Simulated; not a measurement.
# Simulated STM of Ag(111)-(2x2)-Gd surface alloy, part 3 of 3

Aim: Tersoff-Hamann images and vacuum spectra of Ag(111)-(2x2)-Gd surface alloy.

Plane-wave DFT, PBE, built-in PAW (the session's first sound run).

So far, work function, upper face (eV): step 2 (relaxing the slab) 3.04.

### 3. Images and spectra (continued)

Level of this step: plane-wave DFT, PBE, built-in PAW; Tersoff-Hamann images.

Band density in the ca plane at fractional y = 0.500, with atoms of Ag and Gd within 0.2 Å of it.

Values in Å⁻³, 8 rows by 16 columns, each cell a mean:
```
0.02 0.01 0.01 0.01 0.01 0.01 0.01 0.01 0.01 0.01 0.00 0.00 0.00 0.00 0.00 0.00
0.01 0.00 0.01 0.01 0.01 0.01 0.01 0.01 0.01 0.01 0.00 0.00 0.00 0.00 0.00 0.00
0.01 0.00 0.01 0.01 0.01 0.01 0.01 0.01 0.01 0.01 0.00 0.00 0.00 0.00 0.00 0.00
0.02 0.01 0.01 0.01 0.00 0.00 0.01 0.02 0.11 0.02 0.00 0.00 0.00 0.00 0.00 0.00
0.02 0.01 0.01 0.01 0.00 0.01 0.01 0.01 0.07 0.02 0.00 0.00 0.00 0.00 0.00 0.00
0.01 0.00 0.01 0.01 0.01 0.01 0.01 0.01 0.01 0.01 0.00 0.00 0.00 0.00 0.00 0.00
0.01 0.00 0.01 0.01 0.01 0.01 0.01 0.01 0.01 0.01 0.00 0.00 0.00 0.00 0.00 0.00
0.02 0.01 0.01 0.01 0.01 0.01 0.01 0.02 0.01 0.01 0.00 0.00 0.00 0.00 0.00 0.00
```
Columns run along c (16.0 Å, from fractional 0.32 to 0.95 of the cell), rows up along a (5.8 Å). Atoms in or near the plane, at fractional coordinates: Ag at (0.34, 0.00), Ag at (0.34, 0.50), Ag at (0.62, 0.00), Gd at (0.65, 0.50).

By hand: a state at energy E under a flat barrier decays with κ = 0.512 √(barrier in eV) Å⁻¹. For the window at +0.05 V the mean barrier is 3.02 − (+0.03) = 3.00 eV, so κ = 0.89 Å⁻¹ for states at the zone centre; the fit gives 1.01 Å⁻¹. It is larger, as for states with momentum along the surface, which decay faster.

Over the biases and setpoints the corrugation runs from 0.043 to 0.92 Å.

### 4. The same run with other settings

A run with a changed input: it repeats the earlier run that gave the images with kpoints.mp_grid.grid from [12, 12, 1] to [3, 3, 1]; its output block differs too.

The input, input.yaml:

```yaml
crystal:
  lattice:
    - [5.7841334701, 0.0, 0.0]
    - [2.8920667351, 5.009206524, 0.0]
    - [0.0, 0.0, 25.200087803]
  atoms:
    - { symbol: Ag, position: [0.0, 0.0, 0.3373004121] }
    - { symbol: Ag, position: [0.0, 0.5, 0.3373004121] }
    - { symbol: Ag, position: [0.5, 0.0, 0.3373004121] }
    - { symbol: Ag, position: [0.5, 0.5, 0.3373004121] }
    - { symbol: Ag, position: [0.1666666667, 0.1666666667, 0.4310049507] }
    - { symbol: Ag, position: [0.1666666667, 0.6666666667, 0.4310049507] }
    - { symbol: Ag, position: [0.6666666667, 0.1666666667, 0.4310049507] }
    - { symbol: Ag, position: [0.6666666667, 0.6666666667, 0.4310049507] }
    - { symbol: Ag, position: [0.3354790543, 0.3354790543, 0.5271929847] }
    - { symbol: Ag, position: [0.3354790543, 0.8290418914, 0.5271929847] }
    - { symbol: Ag, position: [0.8290418914, 0.3354790543, 0.5271929847] }
    - { symbol: Ag, position: [0.8333333333, 0.8333333333, 0.525029424] }
    - { symbol: Ag, position: [-0.0007336091, -0.0007336091, 0.6210637158] }
    - { symbol: Ag, position: [-0.0007336091, 0.5014672182, 0.6210637158] }
    - { symbol: Ag, position: [0.5014672182, -0.0007336091, 0.6210637158] }
    - { symbol: Gd, position: [0.5, 0.5, 0.6479041646], spin: 7.0 }
magnetization:
  spin_polarized: true
kpoints:
  mp_grid: { grid: [3, 3, 1] }
hamiltonian:
  xc: pbe
scf:
  occupations: { method: fermi_dirac, width: 0.05 }
  convergence: { dr2_threshold: 1.0e-09 }
  n_extra_bands: 31
efield:
  axis: 3
  dipole_correction: true
  ramp_position: 0.97
  ramp_width: 0.06
output:
  band_densities: [{ e_range: [-0.4, 0] }, { e_range: [0, 0.4] }]
  write_potential: true
  write_density: true
  volumetric_format: npy
```

On the command line:

```console
dft run input.yaml --threads 4 --pin off --max-ram 12288MiB --backend cpu --events-out ev --progress --plain --runs-dir out
```

Numbers of over 12 decimals in the logs are rounded to 6 here.

Output:

```text
[...]
Crystal: 16 atoms, lattice volume = 730.145 Å³
Basis set: ecut = 420 eV, 14353 PW (Γ)
Bands: 183, of which v1, the nominal top of the filled ones, is band 152 counted from 1 (151 counted from 0)
Symmetry: 6 space group operations
k-points: 3 of 9 (time reversal used)
[...]
Starting moments: Σ|m| = 7 μB on 1 of 16 sites
[...]
SCF iter   1: F=—  HF=-123191.634182 eV  |F-HF|=—  |Δ(HF+E_count)|=         —  Δρ=2.14e-2 (↑2.14e-2 ↓2.13e-2)  dr2=1.71e1  dr2_m=6.89e-2  M=6.909 μB ∫|m|=7.105 μB  β_m=1.00  ethr=3.10e-3  p=-0.000 e·Å  D=-3.32e-7 V/Å  ΔV_dip=0.00 eV  dr2_dipole=5.25e-1  V_vac-E_F(+/−)=4.70/4.70 eV  ⟨swp⟩=6.5  Hψ=4276  notcnv=0  defer=28
[...]
spin=Collinear: Resta preconditioning applied to the charge; magnetization (m = ρ↑ − ρ↓) channel mixes plain (no charge-response kernel on spin).
SCF iter   2: F=—  HF=-123188.810715 eV  |F-HF|=—  |Δ(HF+E_count)|=    2.82e0  Δρ=1.04e-2 (↑9.78e-3 ↓1.04e-2)  dr2=1.10e1  dr2_m=8.07e-3  M=7.104 μB ∫|m|=7.139 μB  β_m=0.38  ethr=3.10e-3  p=-0.075 e·Å  D=-1.85e-2 V/Å  ΔV_dip=0.47 eV  dr2_dipole=4.33e0  V_vac-E_F(+/−)=4.96/4.49 eV  ⟨swp⟩=2.0  Hψ=1802  notcnv=0  defer=106
[...]
SCF iter  19: F=-123187.752489 eV  HF=-123187.752489 eV  |F-HF|=1.31e-10  |Δ(HF+E_count)|=  1.46e-10  Δρ=1.37e-7 (↑3.27e-8 ↓1.37e-7)  dr2=2.22e-10  dr2_m=3.81e-11  M=7.220 μB ∫|m|=7.290 μB  ethr=1.00e-12  p=0.244 e·Å  D=6.06e-2 V/Å  ΔV_dip=-1.53 eV  dr2_dipole=3.33e-11  V_vac-E_F(+/−)=3.03/4.56 eV  ⟨swp⟩=10.8  Hψ=3930  notcnv=0
SCF 1 converged in 19 iterations: F = -123187.752489 eV  dr2 = 2.22e-10
[...]
SCF converged after 19 iterations
Magnetization: 7.2200 μB (155.1100 up, 147.8900 down)
Absolute magnetization: 7.3028 μB (∫|ρ↑−ρ↓|, with the PAW one-centre terms)
[...]
Per-site moments (μB) at R_I (Å): [(0.00529009, 1.192978), (0.00529009, 1.192978), (0.00529009, 1.192978), (0.00807069, 1.192978), (0.00677893, 1.192978), (0.0024683, 1.192978), (0.0024683, 1.192978), (0.0024683, 1.192978), (0.00450985, 1.177619), (0.00450985, 1.177619), (0.00450985, 1.177619), (-0.00030072, 1.193222), (0.00883617, 1.187726), (0.00883617, 1.187726), (0.00883617, 1.187726), (6.859182, 1.225173)]
Free energy (F): -123187.752489 eV
[...]
Internal energy: -123187.663285 eV  (E = F + TS)
E sigma→0 (E₀):  -123187.707887 eV
Entropy (-TS):   -0.089203 eV (-5.575 meV/atom)
Fermi energy:    4.410024 eV
Dipole field:    D = 0.060571 V/Å  (p = 0.244405 e·Å, saw-weighted, corrected)
Work function:   Φ+ = 3.0309 eV   Φ− = 4.5573 eV
[...]
--- Band table (eV; the first three rows and the last of 6) ---
  k-point 0 ↑: bands = [... 148 lower, 1.6799, 2.8055, 4.2987, 4.3640, 4.3943, 4.3943, 5.0206, 5.0206, ... 27 higher]
  k-point 1 ↑: bands = [... 148 lower, 1.5558, 2.0276, 2.1253, 3.3387, 3.7276, 4.0882, 4.0986, 4.4037, ... 27 higher]
  k-point 2 ↑: bands = [... 148 lower, 1.5487, 1.7553, 1.7774, 1.9804, 3.2010, 3.2378, 3.4230, 4.6540, ... 27 higher]
  k-point 2 ↓: bands = [... 148 lower, 4.5689, 4.5981, 4.6033, 4.6329, 4.6355, 4.6503, 4.6726, 4.9276, ... 27 higher]
--- Band densities, each state counted as filled ---
  window                                       electrons  max residual (eV)  cut levels
  e_range: [-0.4, 0]                 2.444444 + 1.555556             8.4e-7           0
  e_range: [0, 0.4]                  1.111111 + 7.888889             2.9e-6           0
```

It took 43 s on 4 threads of Intel Xeon Platinum 8488C (Sapphire Rapids), shared host; peak memory 3 GiB; 2.7 min of CPU time.

| quantity | this run | earlier run | difference |
| --- | --- | --- | --- |
| work function, upper face (eV) | 3.031 | 3.023 | 0.0080 |
| work function, lower face (eV) | 4.557 | 4.442 | 0.12 |
| dipole along the normal (e·Å) | 0.2444 | 0.2272 | 0.017 |
| total moment (μB) | 7.220 | 7.158 | 0.062 |
| decay constant at -0.4 V (Å⁻¹) | 0.8824 | 0.9527 | -0.070 |
| corrugation at -0.4 V, setpoint from 3.5 Å (Å) | 0.8587 | 0.1784 | 0.68 |
| corrugation at -0.4 V, setpoint from 3.5 Å, polarised tip (Å) | 0.8755 | 0.1953 | 0.68 |
| decay constant at +0.4 V (Å⁻¹) | 0.9461 | 0.9262 | 0.020 |
| corrugation at +0.4 V, setpoint from 3.5 Å (Å) | 0.1927 | 0.1436 | 0.049 |

What moves beyond 0.01 in its unit (for the dipole 0.5 % and 5e-5 e·Å, for corrugations under 0.1 Å a tenth of their size): corrugation at -0.4 V, setpoint from 3.5 Å (+0.68 Å), corrugation at -0.4 V, setpoint from 3.5 Å, polarised tip (+0.68 Å), dipole along the normal (+0.0172 e·Å), work function, lower face (+0.115 eV) and decay constant at -0.4 V (-0.0703 Å⁻¹), among others.

The change shows in the results, which are not taken further.

### 5. The same run with other settings: hamiltonian.xc = "rpbe"

This step: plane-wave DFT, PBE, built-in PAW; Tersoff-Hamann images, but for the change named below.

Another changed input: it repeats the earlier run that gave the images with hamiltonian.xc from pbe to rpbe; its output block differs too.

Changes to input.yaml since step 4:

```diff
@@ -25,5 +25,5 @@
 kpoints:
-  mp_grid: { grid: [3, 3, 1] }
+  mp_grid: { grid: [12, 12, 1] }
 hamiltonian:
-  xc: pbe
+  xc: rpbe
 scf:
```

Output:

```text
[...]
Crystal: 16 atoms, lattice volume = 730.145 Å³
Basis set: ecut = 420 eV, 14353 PW (Γ)
Bands: 183, of which v1, the nominal top of the filled ones, is band 152 counted from 1 (151 counted from 0)
Symmetry: 6 space group operations
k-points: 19 of 144 (time reversal used)
[...]
Starting moments: Σ|m| = 7 μB on 1 of 16 sites
[...]
SCF iter   1: F=—  HF=-123322.220309 eV  |F-HF|=—  |Δ(HF+E_count)|=         —  Δρ=1.93e-2 (↑1.92e-2 ↓1.93e-2)  dr2=1.31e1  dr2_m=6.80e-2  M=7.082 μB ∫|m|=7.113 μB  β_m=1.00  ethr=3.10e-3  p=-0.000 e·Å  D=-3.32e-7 V/Å  ΔV_dip=0.00 eV  dr2_dipole=1.73e-1  V_vac-E_F(+/−)=4.51/4.51 eV  ⟨swp⟩=6.3  Hψ=26853  notcnv=0  defer=257
[...]
SCF iter  15: F=-123319.185623 eV  HF=-123319.185623 eV  |F-HF|=4.37e-10  |Δ(HF+E_count)|=   1.53e-9  Δρ=1.43e-7 (↑1.35e-7 ↓1.43e-7)  dr2=5.68e-10  dr2_m=4.34e-12  M=7.170 μB ∫|m|=7.199 μB  ethr=1.00e-12  p=0.220 e·Å  D=5.46e-2 V/Å  ΔV_dip=-1.38 eV  dr2_dipole=1.59e-12  V_vac-E_F(+/−)=2.87/4.24 eV  ⟨swp⟩=11.6  Hψ=28539  notcnv=0
SCF 1 converged in 15 iterations: F = -123319.185623 eV  dr2 = 5.68e-10
[...]
SCF converged after 15 iterations
Magnetization: 7.1698 μB (155.0849 up, 147.9151 down)
Absolute magnetization: 7.2067 μB (∫|ρ↑−ρ↓|, with the PAW one-centre terms)
[...]
Per-site moments (μB) at R_I (Å): [(0.000259384, 1.192978), (0.000259384, 1.192978), (0.000259384, 1.192978), (0.00265243, 1.192978), (0.00201609, 1.192978), (0.000590836, 1.192978), (0.000590836, 1.192978), (0.000590836, 1.192978), (0.00446257, 1.177619), (0.00446257, 1.177619), (0.00446257, 1.177619), (0.00109752, 1.193222), (0.00822038, 1.187726), (0.00822038, 1.187726), (0.00822038, 1.187726), (6.874247, 1.225173)]
Free energy (F): -123319.185623 eV
[...]
Internal energy: -123319.110382 eV  (E = F + TS)
E sigma→0 (E₀):  -123319.148003 eV
Entropy (-TS):   -0.075241 eV (-4.703 meV/atom)
Fermi energy:    4.618412 eV
Dipole field:    D = 0.054571 V/Å  (p = 0.220194 e·Å, saw-weighted, corrected)
Work function:   Φ+ = 2.8661 eV   Φ− = 4.2413 eV
[...]
--- Band table (eV; the first three rows and the last of 38) ---
  k-point 0 ↑: bands = [... 148 lower, 1.8661, 2.9963, 4.4937, 4.5479, 4.5691, 4.5691, 5.2235, 5.2235, ... 27 higher]
  k-point 1 ↑: bands = [... 148 lower, 1.8337, 3.0686, 4.0561, 4.3982, 4.5145, 4.5850, 4.7123, 5.0253, ... 27 higher]
  k-point 2 ↑: bands = [... 148 lower, 1.7451, 3.1933, 3.2780, 3.8025, 4.2067, 4.4017, 4.7402, 4.8675, ... 27 higher]
  k-point 18 ↓: bands = [... 148 lower, 4.7534, 4.7879, 4.8476, 4.8639, 4.8644, 4.8740, 4.8975, 5.1344, ... 27 higher]
--- Band densities, each state counted as filled ---
  window                                       electrons  max residual (eV)  cut levels
  e_range: [-0.4, 0]                 1.173611 + 1.138889             1.0e-6           0
  e_range: [0, 0.4]                  1.027778 + 7.888889             7.8e-6           0
```

It took 3.8 min on 4 threads; peak memory 6.3 GiB.

Numbers from this step:

* energy at zero smearing: -123319.1480 eV
* total moment: 7.170 μB
* work function, upper face: 2.866 eV
* work function, lower face: 4.241 eV
* dipole along the normal: 0.2202 e·Å
* decay constant at -0.4 V: 0.9091 Å⁻¹
* decay constant at +0.4 V: 0.8830 Å⁻¹
* step between the vacuum levels: -1.375 eV

Tip height over the top atom over a1 and a2. Constant current at the density 8.203e-05 e/Å^3, sample bias -0.4 V.

Values in Å, 12 rows by 16 columns, each cell a mean:
```
3.53 3.53 3.53 3.53 3.52 3.52 3.53 3.53 3.53 3.53 3.53 3.53 3.52 3.52 3.53 3.53
3.53 3.53 3.52 3.52 3.51 3.50 3.50 3.51 3.52 3.53 3.53 3.53 3.52 3.52 3.52 3.52
3.52 3.52 3.51 3.50 3.48 3.47 3.47 3.48 3.49 3.51 3.51 3.52 3.52 3.52 3.52 3.52
3.52 3.52 3.51 3.49 3.46 3.43 3.42 3.42 3.44 3.46 3.49 3.50 3.52 3.52 3.53 3.53
3.53 3.52 3.51 3.49 3.45 3.42 3.38 3.37 3.38 3.41 3.45 3.48 3.51 3.52 3.53 3.53
3.54 3.53 3.52 3.50 3.47 3.43 3.38 3.35 3.34 3.36 3.40 3.45 3.49 3.51 3.53 3.54
3.54 3.54 3.53 3.52 3.49 3.46 3.42 3.38 3.35 3.36 3.38 3.42 3.47 3.50 3.52 3.53
3.53 3.53 3.53 3.53 3.51 3.49 3.47 3.44 3.41 3.40 3.41 3.43 3.46 3.49 3.51 3.53
3.53 3.53 3.53 3.53 3.53 3.52 3.50 3.49 3.46 3.45 3.45 3.46 3.48 3.50 3.51 3.52
3.53 3.53 3.53 3.53 3.53 3.53 3.53 3.52 3.51 3.50 3.49 3.49 3.50 3.51 3.52 3.53
3.54 3.53 3.53 3.53 3.53 3.53 3.53 3.53 3.53 3.52 3.52 3.51 3.51 3.52 3.53 3.53
3.54 3.54 3.53 3.53 3.53 3.53 3.54 3.54 3.54 3.53 3.53 3.52 3.52 3.53 3.53 3.54
```
Columns: a1 from 0 to 0.95; rows upwards: a2 from 0 to 0.95.

Tip height over the top atom over a1 and a2. Constant current at the density 8.337e-05 e/Å^3, sample bias -0.4 V, tip polarisation 0.4 along the up spin.

Values in Å, 12 rows by 16 columns, each cell a mean:
```
3.53 3.53 3.53 3.53 3.52 3.52 3.53 3.53 3.53 3.53 3.53 3.52 3.52 3.52 3.52 3.53
3.53 3.53 3.52 3.52 3.51 3.50 3.51 3.51 3.52 3.53 3.53 3.52 3.52 3.52 3.52 3.52
3.52 3.52 3.51 3.50 3.48 3.47 3.47 3.48 3.49 3.51 3.52 3.52 3.52 3.52 3.52 3.52
3.52 3.52 3.51 3.49 3.46 3.43 3.42 3.42 3.44 3.46 3.49 3.51 3.52 3.52 3.53 3.53
3.53 3.53 3.51 3.49 3.46 3.42 3.38 3.36 3.37 3.41 3.45 3.48 3.51 3.52 3.53 3.53
3.54 3.53 3.52 3.51 3.47 3.43 3.38 3.34 3.33 3.35 3.40 3.45 3.49 3.52 3.53 3.53
3.54 3.54 3.53 3.52 3.50 3.46 3.42 3.38 3.34 3.35 3.38 3.42 3.47 3.50 3.52 3.53
3.53 3.53 3.53 3.53 3.52 3.50 3.47 3.44 3.40 3.39 3.40 3.43 3.47 3.49 3.51 3.53
3.53 3.53 3.53 3.53 3.53 3.52 3.51 3.49 3.47 3.45 3.45 3.46 3.48 3.50 3.51 3.52
3.53 3.53 3.53 3.53 3.53 3.53 3.53 3.52 3.51 3.50 3.49 3.49 3.50 3.51 3.52 3.53
3.54 3.53 3.53 3.53 3.53 3.53 3.54 3.53 3.53 3.52 3.52 3.51 3.52 3.52 3.53 3.53
3.54 3.54 3.53 3.53 3.53 3.53 3.54 3.54 3.54 3.53 3.53 3.52 3.52 3.52 3.53 3.53
```
Columns: a1 from 0 to 0.95; rows upwards: a2 from 0 to 0.95.

Tip height over the top atom over a1 and a2. Constant current at the density 1.048e-04 e/Å^3, sample bias +0.4 V.

Ten even steps from '_' (3.40 Å) to '@' (3.53 Å):
```
%%@@@@@@@@@@@@@@@@@@@@%%####**++++**####
%%%%@@@@@@@@@@@@@@@@@@%%%%##**++++++**##
##%%%%@@@@@@@@@@@@@@@@%%%%##**++====++**
**##%%%%%%%%%%%%%%%%%%%%%%##**++++==++++
**####%%%%%%########%%%%%%####**++++++++
**##########**++++++**##########********
##########**++==----==++**##############
%%%%%%%%##**++--::..::--++**##%%%%%%%%##
%%%%%%%%%%##++--..____..--++##%%%%%%%%%%
@@@@@@@@%%%%**==::______::==**%%%%@@@@@@
@@@@@@@@@@%%##++--..____..--++##%%@@@@@@
@@@@@@@@@@@@%%##++--::..::--++##%%@@@@@@
@@@@@@@@@@@@@@%%##++==----==++##%%@@@@@@
@@@@@@@@@@@@@@@@%%##**++++++**##%%@@@@@@
@@@@@@@@@@@@@@@@@@%%%%##****##%%%%@@@@@@
@@@@%%%%%%@@@@@@@@@@%%%%######%%%%@@@@@@
@@@@@@%%%%@@@@@@@@@@@@%%%%####%%%%@@@@@@
@@@@@@@@%%@@@@@@@@@@@@%%%%######%%%%@@@@
@@@@@@@@@@@@@@@@@@@@@@%%%%########%%%%@@
@@@@@@@@@@@@@@@@@@@@@@%%%%##******##%%%%
```
Columns: a1 from 0 to 0.95; rows upwards: a2 from 0 to 0.95.

Tip height over the top atom over a1 and a2. Constant current at the density 9.319e-05 e/Å^3, sample bias +0.4 V, tip polarisation 0.4 along the up spin.

Ten even steps from '_' (3.38 Å) to '@' (3.53 Å):
```
%%@@@@@@@@@@@@@@@@@@@@%%##****++++****##
##%%@@@@@@@@@@@@@@@@@@%%##****++++++****
##%%%%@@@@@@@@@@@@@@@@%%%%##**++====++**
**##%%%%%%%%%%%%%%%%%%%%%%##**++++==++++
**####%%%%%%########%%%%%%####**++++++++
**##########****++****##########********
##########**++==----==++**##########****
##%%%%%%##**++--::..::--++**##%%%%%%####
%%%%%%%%%%##++--..____..--++##%%%%%%%%%%
@@@@@@@@%%%%**==::______::==**%%%%@@@@@@
@@@@@@@@@@%%##**--..____..--**##%%@@@@@@
@@@@@@@@@@@@%%##++--::..::--++##%%@@@@@@
@@@@@@@@@@@@@@%%##**==----==**##%%@@@@@@
@@@@@@@@@@@@@@@@%%##**++++++**##%%@@@@@@
@@@@@@@@@@@@@@@@@@%%%%##****##%%%%@@@@@@
@@@@@@@@@@@@@@@@@@@@%%%%######%%%%@@@@@@
@@@@@@@@@@@@@@@@@@@@@@%%%%####%%%%@@@@@@
@@@@@@@@@@@@@@@@@@@@@@%%%%######%%%%@@@@
@@@@@@@@@@@@@@@@@@@@@@%%%%########%%%%@@
@@@@@@@@@@@@@@@@@@@@@@%%####******####%%
```
Columns: a1 from 0 to 0.95; rows upwards: a2 from 0 to 0.95.

| quantity | this run | earlier run | difference |
| --- | --- | --- | --- |
| work function, upper face (eV) | 2.866 | 3.023 | -0.16 |
| work function, lower face (eV) | 4.241 | 4.442 | -0.20 |
| dipole along the normal (e·Å) | 0.2202 | 0.2272 | -0.0070 |
| total moment (μB) | 7.170 | 7.158 | 0.011 |
| decay constant at -0.4 V (Å⁻¹) | 0.9091 | 0.9527 | -0.044 |
| corrugation at -0.4 V, setpoint from 3.5 Å (Å) | 0.2089 | 0.1784 | 0.030 |
| corrugation at -0.4 V, setpoint from 3.5 Å, polarised tip (Å) | 0.2210 | 0.1953 | 0.026 |
| decay constant at +0.4 V (Å⁻¹) | 0.8830 | 0.9262 | -0.043 |
| corrugation at +0.4 V, setpoint from 3.5 Å (Å) | 0.1267 | 0.1436 | -0.017 |

What moves beyond 0.01 in its unit (for the dipole 0.5 % and 5e-5 e·Å, for corrugations under 0.1 Å a tenth of their size): work function, lower face (-0.201 eV), work function, upper face (-0.157 eV), dipole along the normal (-0.00704 e·Å), decay constant at -0.4 V (-0.0436 Å⁻¹) and decay constant at +0.4 V (-0.0432 Å⁻¹), among others.

### 6. Outcome

```yaml
work_function: 3.02 eV
filled_states_sample_bias_minus_0p05_v_setpoint_the_mean_density_at_3p5_a: corrugation 0.16 Å, highest 1.5 Å off the nearest upper atom (Ag)
filled_states_sample_bias_minus_0p4_v_setpoint_the_mean_density_at_3p5_a: corrugation 0.18 Å, highest over Ag
filled_states_sample_bias_minus_1p2_v_setpoint_the_mean_density_at_3p5_a: corrugation 0.043 Å, highest 0.8 Å off the nearest upper atom (Ag)
empty_states_sample_bias_plus_0p05_v_setpoint_the_mean_density_at_3p5_a: corrugation 0.92 Å, highest 1.8 Å off the nearest upper atom (Ag)
empty_states_sample_bias_plus_0p4_v_setpoint_the_mean_density_at_3p5_a: corrugation 0.14 Å, highest 0.8 Å off the nearest upper atom (Ag)
empty_states_sample_bias_plus_1p2_v_setpoint_the_mean_density_at_3p5_a: corrugation 0.64 Å, highest over Gd
```

The bright spots lie over a site between the upper atoms or, by bias and height, over Ag or, by bias and height, over a point to the side of Ag in the filled states and over a site between the upper atoms or, by bias and height, over a point to the side of Ag or, by bias and height, over Gd in the empty states, with corrugations from 0.043 to 0.92 Å. Between 3 and 5 Å the density falls as exp(−2κz) with κ from 0.74 to 1.01 Å⁻¹, so the current drops by a factor of 4.4 to 7.5 per ångström. A spin-polarised tip changes the corrugation; over all biases run the largest change is from 0.64 to 0.72 Å. Windows of 0.1 eV or less hold few states of the mesh, so their images are sensitive to sampling. The Tersoff-Hamann model takes an s-wave tip and leaves out forces between tip and sample. The in-plane cell was held at the value typed in, not relaxed. The magnetic order is the one reached from the typed start; other orders were not compared. Spin-orbit coupling is left out, which matters for the bands of elements this heavy.

[Logs are printed without paths, hosts, clocks, repeated set-up lines and the standing remarks that a program may print on its own settings, such as how far it seeks lower states.]

[Hosts, paths, dates, database ids (printed as entryN), source tags and the programs' standing remarks are cut or masked in the printed files.]
